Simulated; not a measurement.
Computed results, one entry a study.

Ti2Si2Pb, from a guessed structure to a relaxed one. The structure is tetragonal, space group I4/mmm (No. 139). The conventional cell has a = 4.307 Å, b = 4.307 Å, c = 10.527 Å, α = 90.00°, β = 90.00°, γ = 90.00°. Nearest to Pb lie 8 Si at 3.28 Å and 8 Ti at 3.40 Å. Nearest to Ti lie 4 Si at 2.58 Å and 4 Ti at 3.05 Å and 4 Pb at 3.40 Å. Nearest to Si lie 1 Si at 2.41 Å and 4 Ti at 2.58 Å and 4 Pb at 3.28 Å. Farther neighbours are not listed. The calculation used DFT, PBE, plane-wave PAW, files of the set soft_1, scalar-relativistic, no spin, cell and ions relaxed at zero pressure; PAW set soft_1 (and 1 further level or step), with cutoff 420 eV, 9×9×9 k-mesh, Fermi-Dirac occupations, smearing width 0.05 eV, PAW set soft 1 in one of its runs. The space group, relaxed is I4/mmm. The conventional cell is a = 4.307, b = 4.307, c = 10.527 Å; α = 90.0°, β = 90.0°, γ = 90.0° and the volume per atom is 19.53 Å³ (guess 17.19). It took 2 runs, 20 s in all on 4 threads of Arm Neoverse V2, shared host (the runs of this entry). Ti2Si2Pb relaxes to I4/mmm with a = 4.307, b = 4.307 and c = 10.527 Å. The guessed volume was 12 % too small. Bands cross the Fermi level, so it is a metal or semimetal at this level. Spin-orbit coupling is left out, which can matter for elements this heavy. The runs have no spin, and magnetism wasn't tested.

```xyz
5
Lattice="-2.1537 2.1537 5.2633 2.1537 -2.1537 5.2633 2.1537 2.1537 -5.2633" Properties=species:S:1:pos:R:3 pbc="T T T"
Pb    0.0000    0.0000    0.0000
Ti    2.1537    0.0000    2.6316
Ti    0.0000    2.1537    2.6316
Si    0.0000    0.0000    4.0594
Si    0.0000    0.0000    6.4671
```

[Logs are printed without paths, hosts, clocks, repeated set-up lines and the standing remarks that a program may print on its own settings, such as how far it seeks lower states.]

[Hosts, paths, dates, database ids (printed as entryN), source tags and the programs' standing remarks are cut or masked in the printed files.]
